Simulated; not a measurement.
# The 2H-WSSe monolayer between two gates

Aim: charge, voltage and capacitance of the 2H-WSSe monolayer in a field-effect set-up.

Program: an electronic-structure code. Level of theory: plane-wave DFT, PBE-D3(BJ), built-in PAW. Results are calculated unless marked as measured.

### Step 1. Starting point

The cell holds 3 atoms: 1 Se, 1 W and 1 S. Its edges and angles: a = 3.250 Å, b = 3.250 Å, c = 21.605 Å, α = 90.0°, β = 90.0°, γ = 120.0°. Vacuum lies along c.

As a file:

```cif
data_structure
_symmetry_space_group_name_H-M 'P 1'
_symmetry_Int_Tables_number 1
_cell_length_a 3.2500
_cell_length_b 3.2500
_cell_length_c 21.6048
_cell_angle_alpha 90.000
_cell_angle_beta 90.000
_cell_angle_gamma 120.000
_cell_volume 197.63
loop_
_atom_site_label
_atom_site_type_symbol
_atom_site_fract_x
_atom_site_fract_y
_atom_site_fract_z
_atom_site_occupancy
Se1 Se 0.33333 0.66667 0.41657 1
W2 W 0.00000 0.00000 0.50501 1
S3 S 0.33333 0.66667 0.58343 1
```

### Step 2. Relaxation

The starting cell is a guess, so the in-plane lattice and the atoms are relaxed first, with the slab cut off from its images along the normal. The program lengthens the vector along the normal by itself, so c and the volume that it reports differ from the typed ones.

Input file input.yaml:

```yaml
crystal:
  lattice:
    - [3.25, 0.0, 0.0]
    - [-1.625, 2.8145825623, 0.0]
    - [0.0, 0.0, 21.6048128084]
  atoms:
    - { symbol: Se, position: [0.3333333333, 0.6666666667, 0.4165738477] }
    - { symbol: W, position: [0.0, 0.0, 0.5050133982] }
    - { symbol: S, position: [0.3333333333, 0.6666666667, 0.5834261523] }
  periodic: [true, true, false]
kpoints:
  mp_grid: { grid: [12, 12, 1] }
hamiltonian:
  xc: pbe
  dispersion: d3bj
scf:
  occupations: { method: fermi_dirac, width: 0.05 }
  convergence: { dr2_threshold: 1.0e-09 }
relax:
  f_tol: 0.004
  max_steps: 90
  cell: {}
output:
  write_potential: true
  write_density: true
  volumetric_format: npy
```

Command:

```console
$ dft run input.yaml --threads 4 --pin off --max-ram 6144MiB --backend cpu --events-out ev --progress --plain --runs-dir out
```

Numbers of over 12 decimals in the logs are rounded to 6 here.

The program printed:

```text
Warning: crystal.periodic: the lattice vector that does not repeat stood 0.000° off the slab's normal, 21.605 Å along it as the deck builds it. The run solves the slab on a vector along the normal, 31.010 Å long, with every atom where it was (on the deck's vector they left 18.00 Å outside them, and the widest stretch free of ions among them is 1.91 Å). A fractional position that the run reports is one of the run's ce [...]
Warning: relax.cell: scf.convergence.dr2_threshold = 1e-9 eV is looser than the 1.62082495088e-10 eV advised for a relaxation that steers and ends on the stress (1e-10 eV for each atom of the cell: 3, times the square of relax.cell.stress_2d_tol = 0.05 N/m over 13.6 Å (the atoms' height at the walk's start and 5 Å past either face), 3.675e-2 GPa, over a crystal's default 0.05). What an SCF threshold leaves in a stress goes as its square root, and in the free energy as the threshold itself, and one threshold admits the most on a small cell: [figures from the program's tests cut] Set scf.convergence.dr2_threshold to 1.62082495088e-10 eV or tighter. [rest of the remark cut]
crystal.periodic: the lattice vector that does not repeat stood 0.000° off the slab's normal, 21.605 Å along it as the deck builds it. The run solves the slab on a vector along the normal, 31.010 Å long, with every atom where it was (on the deck's vector they left 18.00 Å outside them, and the widest stretch free of ions among them is 1.91 Å). A fractional position that the run reports is one of the run's cell, which [...]
Engine: dft, aarch64-unknown-linux-gnu
Pseudopotentials: kind: paw
Pseudopotential: Se, paw, valence charge 16, recommended cutoff 420 eV (normal), Se.paw
Pseudopotential: W, paw, valence charge 14, recommended cutoff 420 eV (normal), W.paw
Pseudopotential: S, paw, valence charge 6, recommended cutoff 420 eV (normal), S.paw
Functional definition: PBE
  parameter kappa = 0.804
  parameter beta = 0.066725
  exchange = pbe_x(kappa = kappa, mu = beta*pi^2/3)
  correlation = pbe_c(beta = beta)
Crystal: 3 atoms, lattice volume = 283.657 Å³
Basis set: ecut = 420 eV, 5647 PW (Γ), exchange–correlation on 48×48×432 points (8 copies of the dense FFT grid, shifted against one another)
Bands: 22, of which v1, the nominal top of the filled ones, is band 18 counted from 1 (17 counted from 0)
Symmetry: 6 space group operations
Space group: P3m1 (ITA 156), of the structure as read, at distance tolerance 6.6e-5 Å
k-points: 19 of 144 (time reversal used)
Non-local potential: Se, projectors of the file, l = 0: 2, l = 1: 2, l = 2: 3, l = 3: 1
Non-local potential: W, projectors of the file, l = 0: 3, l = 1: 2, l = 2: 2, l = 3: 1
Non-local potential: S, projectors of the file, l = 0: 2, l = 1: 2, l = 2: 2
PAW form: soft (Blöchl's): semilocal exchange-correlation on the pseudo side does not see the compensation charge
PAW one-centre angular grid: Se, 590 points (default); XC on 64 Gauss nodes
PAW one-centre angular grid: W, 590 points (default); XC on 64 Gauss nodes
PAW one-centre angular grid: S, 110 points (default); XC on 64 Gauss nodes
Initial density: superposition of atomic densities (neutral atoms: chi_scale 0, normalization atom), corrected by the library's trained network
Initial wavefunctions: pseudopotential atomic-orbital guess
Functional: x = pbe(κ = 0.804, μ = 0.219515), c = pbe(β = 0.066725)
SCF iter   1: F=—  HF=-16758.460263 eV  |F-HF|=—  |Δ(HF+E_count)|=         —  Δρ=3.14e-3  dr2=2.22e-1  ethr=1.77e-3  ⟨swp⟩=12.5  Hψ=3087  notcnv=0
preconditioner: auto → Resta (q_TF=auto, 1.934 Å⁻¹)  ε∞=2.5  [insulator: Δε(μ)=1.224 eV  Ē_g=7.748 eV  σ=0.050 eV  W_gap=1.00  n_scr=18 (ndim 8)  ℏωp=9.4 eV  f_vac=0.761  D(μ)=0.00/eV (n_scr^D=0)  ε∞_Penn≈2.5  vacuum switching on, ρ_ref=4.4e-3 e/Å³]
SCF iter   2: F=—  HF=-16758.518471 eV  |F-HF|=—  |Δ(HF+E_count)|=   5.82e-2  Δρ=5.31e-3  dr2=9.57e-1  ethr=6.17e-4  ⟨swp⟩=4.3  Hψ=916  notcnv=0  recentre
SCF iter   3: F=—  HF=-16758.449727 eV  |F-HF|=—  |Δ(HF+E_count)|=   6.87e-2  Δρ=1.55e-3  dr2=8.63e-3  ethr=6.17e-4  ⟨swp⟩=3.2  Hψ=691  notcnv=0
SCF iter   4: F=—  HF=-16758.454232 eV  |F-HF|=—  |Δ(HF+E_count)|=   4.51e-3  Δρ=8.27e-4  dr2=4.96e-3  ethr=2.40e-5  ⟨swp⟩=3.6  Hψ=1078  notcnv=0
SCF iter   5: F=—  HF=-16758.453554 eV  |F-HF|=—  |Δ(HF+E_count)|=   6.78e-4  Δρ=2.49e-4  dr2=3.74e-4  ethr=1.38e-5  ⟨swp⟩=2.5  Hψ=503  notcnv=0
SCF iter   6: F=—  HF=-16758.453481 eV  |F-HF|=—  |Δ(HF+E_count)|=   7.30e-5  Δρ=1.62e-4  dr2=8.66e-5  ethr=1.04e-6  ⟨swp⟩=3.6  Hψ=924  notcnv=0
SCF iter   7: F=—  HF=-16758.453456 eV  |F-HF|=—  |Δ(HF+E_count)|=   2.46e-5  Δρ=2.13e-5  dr2=2.30e-6  ethr=2.41e-7  ⟨swp⟩=3.0  Hψ=876  notcnv=0
SCF iter   8: F=—  HF=-16758.453456 eV  |F-HF|=—  |Δ(HF+E_count)|=   9.03e-7  Δρ=7.85e-6  dr2=2.86e-7  ethr=6.38e-9  ⟨swp⟩=3.5  Hψ=962  notcnv=0
SCF iter   9: F=—  HF=-16758.453456 eV  |F-HF|=—  |Δ(HF+E_count)|=   3.92e-8  Δρ=2.88e-6  dr2=3.70e-8  ethr=7.95e-10  ⟨swp⟩=2.9  Hψ=909  notcnv=0
SCF iter  10: F=—  HF=-16758.453456 eV  |F-HF|=—  |Δ(HF+E_count)|=   4.44e-8  Δρ=5.99e-7  dr2=2.10e-9  ethr=1.03e-10  ⟨swp⟩=3.7  Hψ=1029  notcnv=0
SCF iter  11: F=-16758.453456 eV  HF=-16758.453456 eV  |F-HF|=7.20e-10  |Δ(HF+E_count)|=   5.14e-9  Δρ=1.17e-7  dr2=7.80e-11  ethr=2.78e-12  ⟨swp⟩=12.8  Hψ=3252  notcnv=0
SCF 1 converged in 11 iterations: F = -16758.453456 eV  dr2 = 7.80e-11
  greatest PAW one-centre occupation: 1.000 electrons in one spin orbital (limit 2), on the Se atom at site 0 (counted from 0), in its partial waves of l = 2
relax step   1: F+E_penalty+E_count = -16758.45345567 eV  Δ(F+E_penalty+E_count) = +0.000e0 eV  max|allowed force component| = 2.695e0 eV/Å  Δτ_max = 0.0000 Å  P = -6.500 N/m  Ω = 283.657 Å³  fix = [c, alpha, beta]  reactions: c +0.000 N/m  (11 SCF iters, accepted)
Crystal: 3 atoms, lattice volume = 280.919 Å³
Basis set: ecut = 420 eV, 5575 PW (Γ), exchange–correlation on 48×48×432 points (8 copies of the dense FFT grid, shifted against one another)
Initial density: handed on by an earlier stage of this run
Initial wavefunctions: those handed on with the density
iter 1 solved again at ethr=6.81e-4 eV; its pass at ethr=3.10e-3 eV (dr2=2.45e-1 eV) is discarded
SCF iter   1: F=—  HF=-16759.009828 eV  |F-HF|=—  |Δ(HF+E_count)|=         —  Δρ=6.96e-3  dr2=2.50e-1  ethr=6.81e-4  ⟨swp⟩=2.1  Hψ=3376  notcnv=0
preconditioner: auto → Resta (q_TF=auto, 1.937 Å⁻¹)  ε∞=2.2  [insulator: Δε(μ)=1.643 eV  Ē_g=8.429 eV  σ=0.050 eV  W_gap=1.00  n_scr=18 (ndim 8)  ℏωp=9.4 eV  f_vac=0.775  D(μ)=0.00/eV (n_scr^D=0)  ε∞_Penn≈2.2  vacuum switching on, ρ_ref=5.2e-3 e/Å³]
[...]
SCF iter  11: F=-16758.965938 eV  HF=-16758.965938 eV  |F-HF|=3.27e-10  |Δ(HF+E_count)|=   2.10e-9  Δρ=1.08e-7  dr2=8.19e-11  ethr=2.78e-12  ⟨swp⟩=13.1  Hψ=3336  notcnv=0
SCF 2 converged in 11 iterations: F = -16758.965938 eV  dr2 = 8.19e-11
relax step   2: F+E_penalty+E_count = -16758.96593844 eV  Δ(F+E_penalty+E_count) = -5.125e-1 eV  max|allowed force component| = 8.882e-1 eV/Å  Δτ_max = 0.1969 Å  P = -0.468 N/m  Ω = 280.919 Å³  energy of the carried Pulay correction = +8.294e-5 eV  fix = [c, alpha, beta]  reactions: c -0.000 N/m  (11 SCF iters, accepted)
Crystal: 3 atoms, lattice volume = 278.751 Å³
Basis set: ecut = 420 eV, 5527 PW (Γ), exchange–correlation on 48×48×432 points (8 copies of the dense FFT grid, shifted against one another)
iter 1 solved again at ethr=7.93e-6 eV; its pass at ethr=3.10e-3 eV (dr2=2.85e-3 eV) is discarded
SCF iter   1: F=—  HF=-16758.980907 eV  |F-HF|=—  |Δ(HF+E_count)|=         —  Δρ=7.88e-4  dr2=3.10e-3  ethr=7.93e-6  ⟨swp⟩=4.1  Hψ=3508  notcnv=0
preconditioner: auto → Resta (q_TF=auto, 1.940 Å⁻¹)  ε∞=2.2  [insulator: Δε(μ)=1.791 eV  Ē_g=8.520 eV  σ=0.050 eV  W_gap=1.00  n_scr=18 (ndim 8)  ℏωp=9.4 eV  f_vac=0.772  D(μ)=0.00/eV (n_scr^D=0)  ε∞_Penn≈2.2  vacuum switching on, ρ_ref=5.3e-3 e/Å³]
SCF iter   2: F=—  HF=-16758.981022 eV  |F-HF|=—  |Δ(HF+E_count)|=   1.15e-4  Δρ=5.33e-4  dr2=6.42e-3  ethr=7.93e-6  ⟨swp⟩=2.7  Hψ=693  notcnv=0
SCF iter   3: F=—  HF=-16758.980511 eV  |F-HF|=—  |Δ(HF+E_count)|=   5.11e-4  Δρ=3.31e-4  dr2=4.85e-4  ethr=7.93e-6  ⟨swp⟩=2.7  Hψ=551  notcnv=0
SCF iter   4: F=—  HF=-16758.980478 eV  |F-HF|=—  |Δ(HF+E_count)|=   3.32e-5  Δρ=9.95e-5  dr2=2.96e-5  ethr=1.35e-6  ⟨swp⟩=2.6  Hψ=622  notcnv=0
SCF iter   5: F=—  HF=-16758.980439 eV  |F-HF|=—  |Δ(HF+E_count)|=   3.81e-5  Δρ=2.21e-5  dr2=2.47e-6  ethr=8.21e-8  ⟨swp⟩=3.1  Hψ=829  notcnv=0
SCF iter   6: F=—  HF=-16758.980436 eV  |F-HF|=—  |Δ(HF+E_count)|=   3.85e-6  Δρ=1.43e-5  dr2=1.41e-6  ethr=6.87e-9  ⟨swp⟩=3.4  Hψ=866  notcnv=0
SCF iter   7: F=—  HF=-16758.980436 eV  |F-HF|=—  |Δ(HF+E_count)|=   1.06e-7  Δρ=3.73e-6  dr2=7.61e-8  ethr=3.92e-9  ⟨swp⟩=2.9  Hψ=647  notcnv=0
SCF iter   8: F=—  HF=-16758.980436 eV  |F-HF|=—  |Δ(HF+E_count)|=   2.05e-8  Δρ=1.10e-6  dr2=3.13e-9  ethr=2.11e-10  ⟨swp⟩=3.7  Hψ=827  notcnv=0
SCF iter   9: F=-16758.980436 eV  HF=-16758.980436 eV  |F-HF|=2.10e-9  |Δ(HF+E_count)|=   9.44e-9  Δρ=2.73e-7  dr2=3.01e-10  ethr=2.78e-12  ⟨swp⟩=13.6  Hψ=3420  notcnv=0
SCF 3 converged in 9 iterations: F = -16758.980436 eV  dr2 = 3.01e-10
relax step   3: F+E_penalty+E_count = -16758.98043557 eV  Δ(F+E_penalty+E_count) = -1.450e-2 eV  max|allowed force component| = 7.361e-2 eV/Å  Δτ_max = 0.0215 Å  P = -0.143 N/m  Ω = 278.751 Å³  energy of the carried Pulay correction = +1.491e-4 eV  fix = [c, alpha, beta]  reactions: c -0.000 N/m  (9 SCF iters, accepted)
[...]
relax step   4: F+E_penalty+E_count = -16758.98063039 eV  Δ(F+E_penalty+E_count) = -1.948e-4 eV  max|allowed force component| = 1.365e-2 eV/Å  Δτ_max = 0.0037 Å  P = +0.042 N/m  Ω = 278.605 Å³  energy of the carried Pulay correction = +1.536e-4 eV  fix = [c, alpha, beta]  reactions: c +0.000 N/m  (7 SCF iters, accepted)
[...]
relax step   5: F+E_penalty+E_count = -16758.98063618 eV  Δ(F+E_penalty+E_count) = -5.795e-6 eV  max|allowed force component| = 1.223e-3 eV/Å  Δτ_max = 0.0005 Å  P = -0.001 N/m  Ω = 278.671 Å³  energy of the carried Pulay correction = +1.516e-4 eV  fix = [c, alpha, beta]  reactions: c -0.000 N/m  (6 SCF iters, accepted)
Initial wavefunctions: pseudopotential atomic-orbital guess (no wavefunctions were taken with the density)
iter 1 solved again at ethr=6.89e-8 eV; its pass at ethr=3.10e-3 eV (dr2=2.48e-5 eV) is discarded
SCF iter   1: F=—  HF=-16758.980503 eV  |F-HF|=—  |Δ(HF+E_count)|=         —  Δρ=1.32e-5  dr2=7.01e-8  ethr=6.89e-8  ⟨swp⟩=7.3  Hψ=5618  notcnv=0
SCF iter   2: F=—  HF=-16758.980459 eV  |F-HF|=—  |Δ(HF+E_count)|=   4.41e-5  Δρ=6.69e-6  dr2=1.82e-8  ethr=1.95e-10  ⟨swp⟩=4.4  Hψ=1094  notcnv=0
SCF iter   3: F=—  HF=-16758.980459 eV  |F-HF|=—  |Δ(HF+E_count)|=   1.26e-8  Δρ=1.27e-6  dr2=1.95e-8  ethr=5.05e-11  ⟨swp⟩=2.8  Hψ=800  notcnv=0
SCF iter   4: F=—  HF=-16758.980459 eV  |F-HF|=—  |Δ(HF+E_count)|=   1.03e-9  Δρ=7.41e-7  dr2=6.11e-9  ethr=5.05e-11  ⟨swp⟩=3.0  Hψ=618  notcnv=0
SCF iter   5: F=-16758.980459 eV  HF=-16758.980459 eV  |F-HF|=3.71e-10  |Δ(HF+E_count)|=  3.86e-10  Δρ=2.77e-7  dr2=4.88e-10  ethr=2.78e-12  ⟨swp⟩=14.3  Hψ=3815  notcnv=0
SCF 6 converged in 5 iterations: F = -16758.980459 eV  dr2 = 4.88e-10
relax step   6: F+E_penalty+E_count = -16758.98045903 eV  Δ(F+E_penalty+E_count) = +1.772e-4 eV  max|allowed force component| = 1.144e-3 eV/Å  Δτ_max = 0.0000 Å  P = +0.001 N/m  Ω = 278.671 Å³  fix = [c, alpha, beta]  reactions: c +0.000 N/m  stress off target by 1.31e-3 N/m on what of the cell is left free  SCF on the basis re-selected at this cell (its energy is not comparable with the rows above)  (5 SCF iters)
basis re-selected at this cell: Δ(F+E_penalty+E_count) = +1.772e-4 eV, ΔP = +0.003 N/m vs the last step (what re-selecting the basis moved, of the pressure what is left beyond the Pulay correction that the steps carried, after the strain that the cell walked since its last selection, with what the two solves' SCF thresholds leave and, on support functions, any second-order correction that the steps lacked; it is no m [...]
SCF converged after 5 iterations
Free energy (F): -16758.980459 eV
Harris-Foulkes:  -16758.980459 eV  (|F-HF|=3.71e-10)
Internal energy: -16758.980459 eV  (E = F + TS)
E sigma→0 (E₀):  -16758.980459 eV
Fermi energy:    -4.528096 eV
--- Per-component energies (eV) ---
  E_band       = -1141.772265
  E_kinetic    = 677.653030
  E_local      = -84854.380271  (includes V_loc(G=0)·N_el)
  E_nonlocal   = -566.421759
  E_hartree    = 41969.211058
  E_xc         = -469.179603
  E_vxc        = -425.657027  (∫ρ·V_xc dr)
  E_paw        = -11074.258168  (= ΣΔE_a)
  E_vpaw       = 88.611213  (= ΣTr[D̂ρ^β])
  E_aug_tail   = -0.000668  (compensation charges beyond the density's cutoff)
  E_ewald      = 37559.367222
  E_disp       = -0.971299  (pairwise vdW)
  E_smearing   = -0.000000  (= −TS)
  E_closure    = 0.000000  (closes the sum)
  Σ components = -16758.980459   (vs F -16758.980459, Δ=0.00e0)
--- Forces (eV/Å), atoms counted from 1 ---
  atom   1  Se     0.00000000    -0.00000000     0.00067361
  atom   2  W      0.00000000     0.00000000     0.00047539
  atom   3  S      0.00000000    -0.00000000    -0.00114225
  max |Σ_I F_I| component: 6.75e-6 eV/Å
--- 2D stress c σ (N/m, compression-positive) ---
        0.001308       0.000000      -0.000000
        0.000000       0.001308      -0.000000
       -0.000000      -0.000000       0.000000
  P = ½ c Tr σ = 0.0013 N/m
--- Band table (eV; the first three rows and the last of 19) ---
  k-point 0: bands = [... 14 lower, -7.7012, -6.6056, -6.6056, -5.5452, -2.4178, -2.4178, -2.1755, -2.1755]
  k-point 1: bands = [... 14 lower, -7.8368, -6.7595, -6.6423, -5.5795, -2.6239, -2.5326, -2.3713, -2.1504]
  k-point 2: bands = [... 14 lower, -7.8160, -7.0253, -6.8237, -5.7933, -3.2031, -2.6182, -2.5821, -1.7358]
  k-point 18: bands = [... 14 lower, -9.1916, -8.6924, -7.7692, -5.3932, -3.5803, -2.3291, -1.5779, -0.0598]
  the weakly bound empty levels are not read free of the cell's end (no_gap_told)
--- Relaxed structure (5 steps of the walk, 5 accepted, 1 SCFs on fresh bases) ---
  F+E_penalty+E_count = -16758.98045903 eV   max|allowed force component| = 1.144e-3 eV/Å   (the final SCF, on the basis selected at the relaxed cell)
  cell:  # Å, volume = 278.6709 Å³
    - [3.221308, 0.0, 0]
    - [-1.610654, 2.789735, 0]
    - [0, 0, 31.009626]
  atoms:
    - { symbol: Se, position: [0.333333, 0.666667, 0.295996] }
    - { symbol: W, position: [0, -3.700743415524894e-17, 0.351408] }
    - { symbol: S, position: [0.333333, 0.666667, 0.401158] }
```

It took 17 s on 4 threads of Arm Neoverse V2, shared host; peak memory 0.6 GiB; 63 s of CPU time.

Step by step:

```csv
step,energy less that of the first step (eV),largest force component (eV/Å),volume (Å³)
1,0.0000,2.6948,283.66
2,-0.5125,0.8882,280.92
3,-0.5270,0.0736,278.75
4,-0.5272,0.0136,278.61
5,-0.5272,0.0012,278.67
6*,-0.5270,0.0011,278.67
```

Relaxation steps marked * repeat the geometry before them on a plane-wave basis chosen anew for their cell, so energy and pressure can jump there.

Forces are held to the 6 operations that the run works with; a distortion that breaks them can't arise in this run.

```
cell as run  before  after  change
      a (Å)   3.250  3.221  -0.9 %
      b (Å)   3.250  3.221  -0.9 %
```

The atoms that moved most (Å, along periodic axes as changes of fractional coordinates times the final cell, across vacuum about the mean position):

| atom | dx | dy | dz | length |
| --- | --- | --- | --- | --- |
| Se1 | 0.000 | 0.000 | 0.179 | 0.179 |
| S3 | 0.000 | 0.000 | -0.165 | 0.165 |
| W2 | 0.000 | 0.000 | -0.014 | 0.014 |

Final coordinates:

```
Se W S
1.0
     3.22131    0.00000    0.00000
    -1.61065    2.78973    0.00000
     0.00000    0.00000   31.00963
Se W S
1 1 1
Direct
  0.33333 0.66667 0.29600
  0.00000 0.00000 0.35141
  0.33333 0.66667 0.40116
```

The lattice constant a goes from 3.250 to 3.221 Å.

[end of part 1 of 4]

[Logs are printed without paths, hosts, clocks, repeated set-up lines and the standing remarks that a program may print on its own settings, such as how far it seeks lower states.]

[Hosts, paths, dates, database ids (printed as entryN), source tags and the programs' standing remarks are cut or masked in the printed files.]

[Maps of the electrostatic potential energy from the program leave out the sawtooth potential of an applied field or a dipole correction, so their vacuum need not be flat; planar profiles and work functions include it.]
